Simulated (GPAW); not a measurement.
# Work function of 1T-GeS2 monolayer at several levels, part 2 of 2

Wanted: work functions and dipole of 1T-GeS2 monolayer, with the cost of each level. Where a layer proves gapped, the work function hangs on where the smearing puts the Fermi level, and the band edges take its place.

GPAW 26.7.0; GPAW, PAW setups; layer in a repeated cell with vacuum, relaxation of atoms and in-plane cell (the session's first sound run).

So far, upper work function (eV): step 3 (plane waves, PBE) 6.06; step 4 (RPBE) 5.95; step 5 (revPBE) 5.95; step 6 (GPAW, PAW setups) 6.27; step 7 (LDA) 6.32.

### 8. Self-consistent run: xc = "vdW-DF2"

Level of this step: GPAW, PAW setups; slab in vacuum (GPAW).

The same geometry under vdW-DF2, to see how far the functional moves the levels against the vacuum (the van der Waals functionals take revPBE setups).

run.py

```python
import json
import numpy as np
from ase import Atoms
from gpaw import GPAW, PW

slab = Atoms(
    ['S', 'Ge', 'S'],
    positions=[
        [1.72118, 0.99373, 9.00000],
        [-0.00000, -0.00000, 10.39709],
        [0.00000, 1.98745, 11.79418]],
    cell=[[3.44236, 0.0, 0.0], [-1.72118, 2.98118, 0.0], [0.0, 0.0, 20.7942]],
    pbc=[True, True, False])

slab.calc = GPAW(mode=PW(400), xc='vdW-DF2', kpts={'size': (9, 9, 1), 'gamma': True},
                 occupations={'name': 'fermi-dirac', 'width': 0.05}, nbands='200%',
                 convergence={'density': 1e-05}, maxiter=200,
                 poissonsolver={'dipolelayer': 'xy'},
                 symmetry={'tolerance': 1e-3}, txt='slab.txt')
result = {}
energy = slab.get_potential_energy()
fermi = slab.calc.get_fermi_level()
v = slab.calc.get_electrostatic_potential().mean((0, 1)) - fermi
n = slab.calc.get_pseudo_density().mean((0, 1))
L = slab.cell[2, 2]
z = np.arange(len(v)) * L / len(v)
low, high = slab.positions[:, 2].min(), slab.positions[:, 2].max()
below, above = np.interp([low - 6.8, high + 6.8], z, v)
slopes = [np.interp(x, z, np.gradient(v, z)) for x in (low - 6.8, high + 6.8)]
eps = np.array([[slab.calc.get_eigenvalues(k, s) for k in range(len(slab.calc.get_ibz_k_points()))]
                for s in range(slab.calc.get_number_of_spins())]) - fermi
top, bottom = eps[eps < 0].max(), eps[eps > 0].min()
dipole = slab.get_dipole_moment()[2]
print(f'energy {energy:.4f} eV, Fermi level {fermi:.4f} eV, dipole {dipole:.5f} e A')
print(f'potential 6.8 A off the faces, from the Fermi level: lower {below:.4f} eV, upper {above:.4f} eV')
print(f'slope of the potential there: lower {slopes[0]:.5f}, upper {slopes[1]:.5f} eV/A')
print(f'nearest levels on the mesh: {top:.4f} and {bottom:.4f} eV')
print('magnetic moment', round(slab.get_magnetic_moment(), 3))
result.update(energy=energy, fermi=fermi, dipole=dipole, below=below, above=above, slopes=slopes, edges=[top, bottom],
              z=z.tolist(), v=v.tolist(), n=n.tolist(), positions=slab.positions.tolist(),
              forces=slab.get_forces(apply_constraint=False).tolist(), moments=slab.get_magnetic_moments().tolist())
json.dump(result, open('result.json', 'w'))
```

The run is started by

```sh
> OMP_NUM_THREADS=1 OPENBLAS_NUM_THREADS=1 python run.py
```

The log of the run:

```text
energy -129.8040 eV, Fermi level -3.1847 eV, dipole 0.00045 e A
potential 6.8 A off the faces, from the Fermi level: lower 6.4537 eV, upper 6.4571 eV
slope of the potential there: lower -0.00011, upper 0.00011 eV/A
nearest levels on the mesh: -0.4069 and 0.3923 eV
magnetic moment 0.0
```

Run time: 15 s. Hardware: 1 thread of Arm Neoverse V2, shared host; peak memory 0.33 GiB.

Numbers from this step:

```yaml
dipole_along_the_normal: 4.53e-4 e·Å
levels_nearest_the_fermi_level_on_the_mesh: -0.4069, 0.3923 eV from the Fermi level
upper_work_function: 6.457 eV
lower_work_function: 6.454 eV
upper_ionisation_energy: 6.864 eV
```

The highest filled level lies 0.407 eV under the Fermi level, so the ionisation energy from the upper face is 6.457 + 0.407 = 6.864 eV, against 6.474 eV in the base run.

### 9. Real-space grid: mode = "fd"

A real-space grid is a second complete basis, so it checks the plane-wave result.

run.py: that of step 8 with these lines changed.

```diff
@@ -3,3 +3,3 @@
 from ase import Atoms
-from gpaw import GPAW, PW
+from gpaw import GPAW
 
@@ -14,3 +14,3 @@
 
-slab.calc = GPAW(mode=PW(400), xc='vdW-DF2', kpts={'size': (9, 9, 1), 'gamma': True},
+slab.calc = GPAW(mode='fd', h=0.18, xc='PBE', kpts={'size': (9, 9, 1), 'gamma': True},
                  occupations={'name': 'fermi-dirac', 'width': 0.05}, nbands='200%',
```

The log of the run:

```text
energy -13.2364 eV, Fermi level -6.0548 eV, dipole -0.00019 e A
potential 6.8 A off the faces, from the Fermi level: lower 6.0531 eV, upper 6.0565 eV
slope of the potential there: lower -0.00000, upper 0.00000 eV/A
nearest levels on the mesh: -0.4145 and 0.4008 eV
magnetic moment 0.0
```

Run time: 33 s. Hardware: 1 thread; peak memory 0.33 GiB.

Numbers from this step:

- dipole along the normal: -1.93e-4 e·Å
- levels nearest the Fermi level on the mesh: -0.4145, 0.4008 eV from the Fermi level
- upper work function: 6.057 eV
- lower work function: 6.053 eV
- upper ionisation energy: 6.471 eV

The highest filled level lies 0.414 eV under the Fermi level, so the ionisation energy from the upper face is 6.057 + 0.414 = 6.471 eV, against 6.474 eV in the base run.

### 10. Atomic orbitals: mode = "lcao"

Atom-centred orbitals end a few angstrom from the surface, which tests how much the density's tail matters.

run.py: that of step 9 with these lines changed.

```diff
@@ -14,4 +14,4 @@
 
-slab.calc = GPAW(mode='fd', h=0.18, xc='PBE', kpts={'size': (9, 9, 1), 'gamma': True},
-                 occupations={'name': 'fermi-dirac', 'width': 0.05}, nbands='200%',
+slab.calc = GPAW(mode='lcao', basis='dzp', h=0.18, xc='PBE', kpts={'size': (9, 9, 1), 'gamma': True},
+                 occupations={'name': 'fermi-dirac', 'width': 0.05}, nbands='120%',
                  convergence={'density': 1e-05}, maxiter=200,
```

The log of the run:

```text
energy -12.5588 eV, Fermi level -5.8820 eV, dipole -0.00019 e A
potential 6.8 A off the faces, from the Fermi level: lower 5.8803 eV, upper 5.8837 eV
slope of the potential there: lower 0.00000, upper 0.00000 eV/A
nearest levels on the mesh: -0.4525 and 0.4394 eV
magnetic moment 0.0
```

Elapsed: 15 s, on 1 thread; peak memory 0.24 GiB.

This step gave:

* dipole along the normal: -1.94e-4 e·Å
* levels nearest the Fermi level on the mesh: -0.4525, 0.4394 eV from the Fermi level
* upper work function: 5.884 eV
* lower work function: 5.880 eV
* upper ionisation energy: 6.336 eV

The highest filled level lies 0.452 eV under the Fermi level, so the ionisation energy from the upper face is 5.884 + 0.452 = 6.336 eV, against 6.474 eV in the base run.

### 11. All levels side by side

Times are for 1 thread of Arm Neoverse V2, shared host. Results by setting:

```csv
no.,run,upper ionisation energy (eV),time,memory (GiB)
1,pw,6.474,8.8 s,0.2
2,RPBE,6.407,9.1 s,0.19
3,revPBE,6.398,8.8 s,0.2
4,optPBE vdW,6.701,15 s,0.32
5,LDA,6.649,8.8 s,0.19
6,vdW DF2,6.864,15 s,0.33
7,fd,6.471,33 s,0.33
8,lcao,6.336,15 s,0.24
```

### 12. Side by side

Results and costs are gathered.

This step: comparison of work functions, dipole and cost (GPAW 26.7.0).

Ladder, by row:

```csv
step,code,"work function, upper (eV)","work function, lower (eV)",dipole (e Å),wall time (s),peak memory (GiB),threads
pw,GPAW,6.059,6.055,4.56e-4,8.76,0.2,1
RPBE,GPAW,5.95,5.947,4.53e-4,9.14,0.19,1
revPBE,GPAW,5.952,5.948,4.54e-4,8.76,0.2,1
optPBE-vdW,GPAW,6.271,6.268,4.54e-4,14.74,0.32,1
LDA,GPAW,6.315,6.312,4.63e-4,8.75,0.19,1
vdW-DF2,GPAW,6.457,6.454,4.53e-4,14.86,0.33,1
fd,GPAW,6.057,6.053,-1.93e-4,32.6,0.33,1
lcao,GPAW,5.884,5.88,-1.94e-4,14.96,0.24,1
```

### 13. A changed run

One more run, with changed settings.

This step: GPAW, PAW setups; slab in vacuum (GPAW 26.7.0).

run.py: that of step 10 with these lines changed.

```diff
@@ -3,3 +3,3 @@
 from ase import Atoms
-from gpaw import GPAW
+from gpaw import GPAW, PW
 
@@ -14,5 +14,5 @@
 
-slab.calc = GPAW(mode='lcao', basis='dzp', h=0.18, xc='PBE', kpts={'size': (9, 9, 1), 'gamma': True},
-                 occupations={'name': 'fermi-dirac', 'width': 0.05}, nbands='120%',
-                 convergence={'density': 1e-05}, maxiter=200,
+slab.calc = GPAW(mode=PW(400), xc='pbe96', kpts={'size': (9, 9, 1), 'gamma': True},
+                 occupations={'name': 'fermi-dirac', 'width': 0.05}, nbands='200%',
+                 convergence={'density': 1e-05}, maxiter=100,
                  poissonsolver={'dipolelayer': 'xy'},
```

The log of the run:

```text
NameError: Unknown functional: pbe96.
```

The job ended after 0.56 s (1 thread; peak memory 0.12 GiB).

The program refused the input before any cycle.

The program's message: “NameError: Unknown functional: pbe96.”

The change that led to it: xc = "pbe96".

### 14. Outcome

```yaml
work_function_both_faces_fermi_level_placed_in_the_gap_by_the_smearing: 6.06 eV
ionisation_energy_from_the_upper_face_highest_filled_level_on_the_mesh: 6.47 eV
electron_affinity_from_the_upper_face_lowest_empty_kohn_sham_level_on_the_mesh: 5.66 eV
dipole_along_the_normal: 4.6e-4 e Å, near the numerical noise
```

In words: With plane waves and PBE the ionisation energy from the upper face is 6.47 eV and the Kohn-Sham electron affinity 5.66 eV. The levels nearest the Fermi level on the mesh lie 0.816 eV apart, so the slab is gapped there: the smearing puts the Fermi level inside the gap, and from either face the ionisation energy is the work function plus 0.41 eV. Both are Kohn-Sham levels on the mesh, and semilocal gaps are too small, so the affinity tends to come out too large and the ionisation energy too small. Work functions of a gapped slab move with the place of the Fermi level in the gap; over the runs without a planted fault the highest filled level on the mesh lies 6.34 (lcao) to 6.86 eV (vdW-DF2) under the upper vacuum level. The small printed dipole stands for a step of -8.0 meV from the lower to the upper face, and the probes find 3.4 meV; values this small are near the numerical noise of both. The layer's cell and atoms come from the relaxation; spin-orbit coupling and temperature are left out.

[Logs are printed without paths, hosts, clocks, repeated set-up lines and the standing remarks that a program may print on its own settings, such as how far it seeks lower states.]

[Hosts, paths, dates, database ids (printed as entryN), source tags and the programs' standing remarks are cut or masked in the printed files.]
